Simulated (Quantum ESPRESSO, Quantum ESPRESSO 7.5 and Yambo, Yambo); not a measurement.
# Quasiparticle gap of SbSeBr (1T monolayer (Janus)) in Yambo

Aim: the G0W0 gap of SbSeBr (1T monolayer (Janus)) on PBE, step by step.

Method: PBE and many-body steps on it, plane waves, in Quantum ESPRESSO 7.5 and Yambo 5.3.0.

## Step 1: Set-up

The cell holds 3 atoms: 1 Sb, 1 Se and 1 Br. Cell: a = 4.080 Å, b = 4.080 Å, c = 15.000 Å, α = 90.0°, β = 90.0°, γ = 120.0°. Vacuum lies along c.

The structure was relaxed with PBE. The runs that relaxed it are not among those shown. Spin-orbit coupling is left out unless a step names it.

## Step 2: Ground state

This step: Quantum ESPRESSO 7.5; DFT, PBE, plane waves, norm-conserving pseudopotentials.

The ground-state density comes first.

Contents of pw.in:

```
&control
  calculation = 'scf'
  prefix = 'x'
  outdir = 'o'
  pseudo_dir = 'pseudo'
/
&system
  ibrav = 0
  nat = 3
  ntyp = 3
  ecutwfc = 104.0
  nbnd = 37
  force_symmorphic = .true.
/
&electrons
  conv_thr = 1e-10
  electron_maxstep = 80
  mixing_beta = 0.5
/
ATOMIC_SPECIES
  Sb 121.76 Sb.upf
  Se 78.971 Se.upf
  Br 79.904 Br.upf
CELL_PARAMETERS angstrom
  4.0798103678 0.0000000000 0.0000000000
  -2.0399051839 3.5332194211 0.0000000000
  0.0000000000 0.0000000000 15.0000000000
ATOMIC_POSITIONS crystal
  Sb 0.0000000000 0.0000000000 0.5078801991
  Se 0.3333333333 0.6666666667 0.6100430358
  Br 0.6666666667 0.3333333333 0.3820767651
K_POINTS automatic
  9 9 1 0 0 0
```

Run with:

```sh
> OMP_NUM_THREADS=1 mpirun -n 4 pw.x -nk 4 -in pw.in > pw.out
```

The log of the run:

```text
Program PWSCF v.7.5 starts

     This program is part of the open-source Quantum ESPRESSO suite
     for quantum simulation of materials; please cite
         "P. Giannozzi et al., J. Phys.:Condens. Matter 21 395502 (2009);
         "P. Giannozzi et al., J. Phys.:Condens. Matter 29 465901 (2017);
         "P. Giannozzi et al., J. Chem. Phys. 152 154105 (2020);
     in publications or presentations arising from this work. More details at
     Message from routine setup:
     using ibrav=0 with symmetry is DISCOURAGED, use correct ibrav instead

     G-vector sticks info

     bravais-lattice index     =            0
     lattice parameter (alat)  =       7.7097  a.u.
     unit-cell volume          =    1459.1450 (a.u.)^3
     number of atoms/cell      =            3
     number of atomic types    =            3
     number of electrons       =        64.00
     number of Kohn-Sham states=           37
     kinetic-energy cutoff     =     104.0000  Ry
     charge density cutoff     =     416.0000  Ry
     scf convergence threshold =      1.0E-10
     mixing beta               =       0.5000
     number of iterations used =            8  plain     mixing
     Exchange-correlation= PBE
                           (   1   4   3   4   0   0   0)

     celldm(1)=   7.709724  celldm(2)=   0.000000  celldm(3)=   0.000000
     celldm(4)=   0.000000  celldm(5)=   0.000000  celldm(6)=   0.000000

     crystal axes: (cart. coord. in units of alat)
               a(1) = (   1.000000   0.000000   0.000000 )
               a(2) = (  -0.500000   0.866025   0.000000 )
               a(3) = (   0.000000   0.000000   3.676641 )

     reciprocal axes: (cart. coord. in units 2 pi/alat)
               b(1) = (  1.000000  0.577350 -0.000000 )
               b(2) = (  0.000000  1.154701  0.000000 )
               b(3) = (  0.000000 -0.000000  0.271987 )
     Pseudo is Norm-conserving + core correction, Zval = 23.0
     Generated using ONCVPSP code by D. R. Hamann
     Using radial grid of 1434 points,  6 beta functions with:
     Pseudo is Norm-conserving + core correction, Zval = 24.0
     Generated using ONCVPSP code by D. R. Hamann
     Using radial grid of 1214 points,  6 beta functions with:
     Pseudo is Norm-conserving + core correction, Zval = 17.0
     Generated using ONCVPSP code by D. R. Hamann
     Using radial grid of 1098 points,  6 beta functions with:
     Sb               23.00   121.76000     Sb( 1.00)
     Se               24.00    78.97100     Se( 1.00)
     Br               17.00    79.90400     Br( 1.00)

      6 Sym. Ops. (no inversion) found

   Cartesian axes

     site n.     atom                  positions (alat units)
         1        Sb     tau(   1) = (   0.0000000   0.0000000   1.8672934  )
         2        Se     tau(   2) = (  -0.0000000   0.5773503   2.2429095  )
         3        Br     tau(   3) = (   0.5000000   0.2886751   1.4047593  )

     number of k points=    12
                       cart. coord. in units 2pi/alat
        k(    1) = (   0.0000000   0.0000000   0.0000000), wk =   0.0246914
        k(    2) = (   0.0000000   0.1283001   0.0000000), wk =   0.1481481
        k(    3) = (   0.0000000   0.2566001   0.0000000), wk =   0.1481481
        k(    4) = (   0.0000000   0.3849002   0.0000000), wk =   0.1481481
        k(    5) = (   0.0000000   0.5132002   0.0000000), wk =   0.1481481
        k(    6) = (   0.1111111   0.1924501   0.0000000), wk =   0.1481481
        k(    7) = (   0.1111111   0.3207501   0.0000000), wk =   0.2962963
        k(    8) = (   0.1111111   0.4490502   0.0000000), wk =   0.2962963
        k(    9) = (   0.1111111   0.5773503   0.0000000), wk =   0.1481481
        k(   10) = (   0.2222222   0.3849002   0.0000000), wk =   0.1481481
        k(   11) = (   0.2222222   0.5132002   0.0000000), wk =   0.2962963
        k(   12) = (   0.3333333   0.5773503   0.0000000), wk =   0.0493827

     Dense  grid:   208859 G-vectors     FFT dimensions: (  54,  54, 192)

     Initial potential from superposition of free atoms

     starting charge      63.9993, renormalised to      64.0000
     Starting wfcs are   35 randomized atomic wfcs +    2 random wfcs

     per-process dynamical memory:   175.5 Mb

     Self-consistent Calculation

     iteration #  1     ecut=   104.00 Ry     beta= 0.50

     Threshold (ethr) on eigenvalues was too large:
     Diagonalizing with lowered threshold

     total energy              =   -1453.24634043 Ry
     estimated scf accuracy    <       0.12274531 Ry

     iteration #  2     ecut=   104.00 Ry     beta= 0.50

     total energy              =   -1453.27134935 Ry
     estimated scf accuracy    <       0.08883323 Ry

     iteration #  3     ecut=   104.00 Ry     beta= 0.50

     total energy              =   -1453.28581411 Ry
     estimated scf accuracy    <       0.02016018 Ry

     iteration #  4     ecut=   104.00 Ry     beta= 0.50

     total energy              =   -1453.28904735 Ry
     estimated scf accuracy    <       0.00798357 Ry

     iteration #  5     ecut=   104.00 Ry     beta= 0.50

     total energy              =   -1453.28995156 Ry
     estimated scf accuracy    <       0.00014564 Ry

     iteration #  6     ecut=   104.00 Ry     beta= 0.50

     total energy              =   -1453.28996450 Ry
     estimated scf accuracy    <       0.00000872 Ry

     iteration #  7     ecut=   104.00 Ry     beta= 0.50

     total energy              =   -1453.28996605 Ry
     estimated scf accuracy    <       0.00000053 Ry

     iteration #  8     ecut=   104.00 Ry     beta= 0.50

     total energy              =   -1453.28996613 Ry
     estimated scf accuracy    <       0.00000004 Ry

     iteration #  9     ecut=   104.00 Ry     beta= 0.50

     total energy              =   -1453.28996614 Ry
     estimated scf accuracy    <          5.3E-09 Ry

     iteration # 10     ecut=   104.00 Ry     beta= 0.50

     total energy              =   -1453.28996614 Ry
     estimated scf accuracy    <          1.9E-10 Ry

     iteration # 11     ecut=   104.00 Ry     beta= 0.50

     End of self-consistent calculation

          k = 0.0000 0.0000 0.0000 ( 26241 PWs)   bands (ev):

  -207.6670-147.1513-147.1513-147.1246-144.6485 -97.6074 -97.6074 -97.6065
   -60.4603 -60.4471 -60.4471 -60.4070 -60.4070 -47.3225 -47.3225 -47.2975
   -47.2975 -47.2886 -29.3493 -29.3493 -29.3457 -29.3383 -29.3383 -14.7593
   -13.2397  -7.9638  -2.3848  -1.9564  -1.9564  -1.4736  -1.4736  -0.7692
     0.8829   2.0501   2.0501   4.7760   5.4412

          k = 0.0000 0.1283 0.0000 ( 26175 PWs)   bands (ev):

  -207.6670-147.1513-147.1513-147.1246-144.6485 -97.6074 -97.6074 -97.6065
   -60.4603 -60.4471 -60.4471 -60.4070 -60.4070 -47.3225 -47.3225 -47.2975
   -47.2975 -47.2886 -29.3494 -29.3483 -29.3452 -29.3390 -29.3384 -14.7113
   -13.1669  -8.0315  -2.7442  -2.2862  -2.1779  -1.8534  -1.4634  -0.4147
     1.3357   2.0701   2.2400   4.9621   5.5094

          k = 0.0000 0.2566 0.0000 ( 26186 PWs)   bands (ev):

  -207.6670-147.1513-147.1513-147.1246-144.6485 -97.6074 -97.6074 -97.6065
   -60.4603 -60.4471 -60.4471 -60.4070 -60.4070 -47.3225 -47.3225 -47.2975
   -47.2975 -47.2886 -29.3498 -29.3460 -29.3436 -29.3405 -29.3386 -14.5866
   -12.9613  -8.2600  -3.6355  -2.7769  -2.5895  -1.9706  -1.5276  -0.4581
     1.6243   2.6230   2.7743   5.3539   5.6683

          k = 0.0000 0.3849 0.0000 ( 26104 PWs)   bands (ev):

     [... further k-points ...]

     highest occupied, lowest unoccupied level (ev):    -0.3117    0.8829

!    total energy              =   -1453.28996614 Ry
     estimated scf accuracy    <          1.3E-11 Ry

     The total energy is the sum of the following terms:
     one-electron contribution =   -3293.57765810 Ry
     hartree contribution      =    1591.70071340 Ry
     xc contribution           =    -171.42203701 Ry
     ewald contribution        =     420.00901557 Ry

     convergence has been achieved in  11 iterations

     XML data file, charge density, pseudopotentials, collected wavefunctions

=------------------------------------------------------------------------------=
   JOB DONE.
=------------------------------------------------------------------------------=
```

Elapsed: 60 s, on 4 MPI ranks of Arm Neoverse V2, shared host; peak memory 1.1 GiB; 4 min of CPU time.

Numbers from this step:

| Property | Result |
| --- | --- |
| total energy | -19773.0173 eV |
| gap | 1.195 eV |
| k of the valence top | 0.1111, 0.1111, 0 |
| k of the conduction bottom | 0, 0, 0 |
| least direct gap | 1.652 eV |

The gap is indirect, with the least direct gap 0.46 eV higher.

## Step 3: Bands along the symmetry lines

The cheap functional maps the bands first; the places of the edges decide which points the dearer methods must see.

Contents of pw.in:

```
&control
  calculation = 'bands'
  prefix = 'x'
  outdir = 'o'
  pseudo_dir = 'pseudo'
/
&system
  ibrav = 0
  nat = 3
  ntyp = 3
  ecutwfc = 104.0
  nbnd = 38
  force_symmorphic = .true.
/
&electrons
  conv_thr = 1e-9
  electron_maxstep = 80
  diago_full_acc = .true.
  diago_thr_init = 5e-6
/
ATOMIC_SPECIES
  Sb 121.76 Sb.upf
  Se 78.971 Se.upf
  Br 79.904 Br.upf
CELL_PARAMETERS angstrom
  4.0798103678 0.0000000000 0.0000000000
  -2.0399051839 3.5332194211 0.0000000000
  0.0000000000 0.0000000000 15.0000000000
ATOMIC_POSITIONS crystal
  Sb 0.0000000000 0.0000000000 0.5078801991
  Se 0.3333333333 0.6666666667 0.6100430358
  Br 0.6666666667 0.3333333333 0.3820767651
K_POINTS crystal
  25
  0.00000000 0.00000000 0.00000000 1
  0.06250000 0.00000000 0.00000000 1
  0.12500000 0.00000000 0.00000000 1
  0.18750000 0.00000000 0.00000000 1
  0.25000000 0.00000000 0.00000000 1
  0.31250000 0.00000000 0.00000000 1
  0.37500000 0.00000000 0.00000000 1
  0.43750000 0.00000000 0.00000000 1
  0.50000000 0.00000000 0.00000000 1
  0.47916667 0.04166667 0.00000000 1
  0.45833333 0.08333333 0.00000000 1
  0.43750000 0.12500000 0.00000000 1
  0.41666666 0.16666666 0.00000000 1
  0.39583333 0.20833333 0.00000000 1
  0.37500000 0.25000000 0.00000000 1
  0.35416666 0.29166666 0.00000000 1
  0.33333333 0.33333333 0.00000000 1
  0.29166666 0.29166666 0.00000000 1
  0.25000000 0.25000000 0.00000000 1
  0.20833333 0.20833333 0.00000000 1
  0.16666666 0.16666666 0.00000000 1
  0.12500000 0.12500000 0.00000000 1
  0.08333333 0.08333333 0.00000000 1
  0.04166667 0.04166667 0.00000000 1
  0.00000000 0.00000000 0.00000000 1
```

The log of the run:

```text
[banner, memory and clock lines left out]
Program PWSCF v.7.5 starts

     Atomic positions and unit cell read from directory:
     o/x.save/

     Message from routine setup:
     using ibrav=0 with symmetry is DISCOURAGED, use correct ibrav instead

     G-vector sticks info

     bravais-lattice index     =            0
     lattice parameter (alat)  =       7.7097  a.u.
     unit-cell volume          =    1459.1450 (a.u.)^3
     number of atoms/cell      =            3
     number of atomic types    =            3
     number of electrons       =        64.00
     number of Kohn-Sham states=           38
     kinetic-energy cutoff     =     104.0000  Ry
     charge density cutoff     =     416.0000  Ry
     Exchange-correlation= PBE
                           (   1   4   3   4   0   0   0)

     celldm(1)=   7.709724  celldm(2)=   0.000000  celldm(3)=   0.000000
     celldm(4)=   0.000000  celldm(5)=   0.000000  celldm(6)=   0.000000

     crystal axes: (cart. coord. in units of alat)
               a(1) = (   1.000000   0.000000   0.000000 )
               a(2) = (  -0.500000   0.866025   0.000000 )
               a(3) = (   0.000000   0.000000   3.676641 )

     reciprocal axes: (cart. coord. in units 2 pi/alat)
               b(1) = (  1.000000  0.577350 -0.000000 )
               b(2) = (  0.000000  1.154701  0.000000 )
               b(3) = (  0.000000 -0.000000  0.271987 )
     Pseudo is Norm-conserving + core correction, Zval = 23.0
     Generated using ONCVPSP code by D. R. Hamann
     Using radial grid of 1434 points,  6 beta functions with:
     Pseudo is Norm-conserving + core correction, Zval = 24.0
     Generated using ONCVPSP code by D. R. Hamann
     Using radial grid of 1214 points,  6 beta functions with:
     Pseudo is Norm-conserving + core correction, Zval = 17.0
     Generated using ONCVPSP code by D. R. Hamann
     Using radial grid of 1098 points,  6 beta functions with:
     Sb               23.00   121.76000     Sb( 1.00)
     Se               24.00    78.97100     Se( 1.00)
     Br               17.00    79.90400     Br( 1.00)

      6 Sym. Ops. (no inversion) found

   Cartesian axes

     site n.     atom                  positions (alat units)
         1        Sb     tau(   1) = (   0.0000000   0.0000000   1.8672934  )
         2        Se     tau(   2) = (  -0.0000000   0.5773503   2.2429095  )
         3        Br     tau(   3) = (   0.5000000   0.2886751   1.4047593  )

     number of k points=    25
                       cart. coord. in units 2pi/alat
        k(    1) = (   0.0000000   0.0000000   0.0000000), wk =   0.0800000
        k(    2) = (   0.0625000   0.0360844   0.0000000), wk =   0.0800000
        k(    3) = (   0.1250000   0.0721688   0.0000000), wk =   0.0800000
[...]
[... 13 further rows ...]
        k(   24) = (   0.0416667   0.0721688   0.0000000), wk =   0.0800000
        k(   25) = (   0.0000000   0.0000000   0.0000000), wk =   0.0800000

     Dense  grid:   208859 G-vectors     FFT dimensions: (  54,  54, 192)

     The potential is recalculated from file :
     o/x.save/charge-density

     Starting wfcs are   35 randomized atomic wfcs +    3 random wfcs

     Band Structure Calculation

     End of band structure calculation

          k = 0.0000 0.0000 0.0000 ( 26241 PWs)   bands (ev):

  -207.6670-147.1513-147.1513-147.1246-144.6485 -97.6074 -97.6074 -97.6065
   -60.4604 -60.4471 -60.4471 -60.4071 -60.4071 -47.3225 -47.3225 -47.2975
   -47.2975 -47.2886 -29.3493 -29.3493 -29.3457 -29.3384 -29.3384 -14.7593
   -13.2397  -7.9638  -2.3848  -1.9564  -1.9564  -1.4736  -1.4736  -0.7692
     0.8829   2.0501   2.0501   4.7760   5.4412   6.4698

          k = 0.0625 0.0361 0.0000 ( 26221 PWs)   bands (ev):

  -207.6670-147.1513-147.1513-147.1246-144.6485 -97.6074 -97.6074 -97.6065
[...]
1.0735   2.0241   2.1145   4.8394   5.4637   6.5714

          k = 0.1250 0.0722 0.0000 ( 26167 PWs)   bands (ev):

  -207.6670-147.1513-147.1513-147.1246-144.6485 -97.6074 -97.6074 -97.6065
[...]
1.3945   2.1206   2.2841   5.0057   5.5261   6.5763

[...]
k = 0.0417 0.0722 0.0000 ( 26201 PWs)   bands (ev):

  -207.6670-147.1513-147.1513-147.1246-144.6485 -97.6074 -97.6074 -97.6065
[...]
1.1290   2.0126   2.1423   4.8595   5.4712   6.6021

          k = 0.0000 0.0000 0.0000 ( 26241 PWs)   bands (ev):

  -207.6670-147.1513-147.1513-147.1246-144.6485 -97.6074 -97.6074 -97.6065
[...]
-47.2975 -47.2886 -29.3493 -29.3493 -29.3457 -29.3384 -29.3384 -14.7593
   -13.2397  -7.9638  -2.3848  -1.9564  -1.9564  -1.4736  -1.4736  -0.7692
     0.8829   2.0501   2.0501   4.7760   5.4412   6.4698

     XML data file, pseudopotentials, collected wavefunctions
```

Wall time 31 s (4 MPI ranks); peak memory 0.83 GiB.

Numbers from this step:

| Quantity | Value |
| --- | --- |
| gap | 1.209 eV |
| k of the valence top | 0.125, 0.125, 0 |
| k of the conduction bottom | 0, 0, 0 |
| least direct gap | 1.652 eV |

The gap is 1.209 eV, +0.015 eV from the run before at this level.

The electronic bands at the labelled points (eV, zero at the top of the highest filled band):

| point | band 29 | band 30 | band 31 | band 32 | band 33 | band 34 | band 35 | band 36 |
| --- | --- | --- | --- | --- | --- | --- | --- | --- |
| Γ | -1.63 | -1.15 | -1.15 | -0.44 | 1.21 | 2.38 | 2.38 | 5.10 |
| halfway | -2.36 | -1.63 | -1.23 | -0.23 | 2.01 | 3.04 | 3.27 | 5.75 |
| M | -2.85 | -1.61 | -1.40 | -0.90 | 2.19 | 3.37 | 3.59 | 5.41 |
| halfway | -3.04 | -1.73 | -1.55 | -0.50 | 2.90 | 3.10 | 3.71 | 5.99 |
| K | -3.53 | -1.80 | -1.56 | -0.37 | 3.00 | 3.39 | 3.92 | 7.33 |
| halfway | -2.28 | -1.71 | -1.43 | -0.09 | 2.48 | 2.88 | 3.36 | 5.97 |
| Γ | -1.63 | -1.15 | -1.15 | -0.44 | 1.21 | 2.38 | 2.38 | 5.10 |

(Part 1 of 3 ends here.)

[Paths, hosts, dates, memory and timing lines, banners, echoed tables and standing remarks are left out of the program output.]

[Logs are printed without paths, hosts, clocks, repeated set-up lines and the standing remarks that a program may print on its own settings, such as how far it seeks lower states.]

[Runs of the session that timed out or met a known fault of the program may be left out.]

[Hosts, paths, dates, database ids (printed as entryN), source tags and the programs' standing remarks are cut or masked in the printed files.]
